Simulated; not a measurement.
```json
{"subject": "SrO(001) slab, 2 layers: the cell at rest", "lattice_ang": [[2.4999, 2.4999, 0.0], [-2.4999, 2.4999, 0.0], [0.0, 0.0, 28.96]], "atoms": [["O", 0.5, 0.5, 0.2288], ["O", 0.0, 1.0, 0.3092], ["Sr", 1.0, 0.0, 0.225], ["Sr", 0.5, 0.5, 0.3129]], "method": "DFT PBEsol, scalar-relativistic, plane waves, PAW; PAW set soft_1", "program": "unnamed code", "settings_of_one_run": "cutoff 420 eV, 8×8×1 k-mesh, fixed occupations, PAW set soft 1", "cost": "4 runs, 35 s in all on 8 threads of Intel Xeon at 2.70GHz, shared host (the runs of this entry)", "notes": "Values taken over the cell’s volume include its vacuum. The program’s warnings: xc potential rough in thin density. The PAW files were made for PBE and serve the other functionals too. The starting cell was built on a prototype and not taken from a measurement.", "results": {"space_group_after_relaxation_within_0p01_a": "P4/nmm", "lattice_constant_a": "3.535 Å", "lattice_constant_b": "3.535 Å", "area_per_atom": "3.12 Å²", "gap_on_the_k_mesh": "2.16 eV"}}
```

[Logs are printed without paths, hosts, clocks, repeated set-up lines and the standing remarks that a program may print on its own settings, such as how far it seeks lower states.]

[Hosts, paths, dates, database ids (printed as entryN), source tags and the programs' standing remarks are cut or masked in the printed files.]
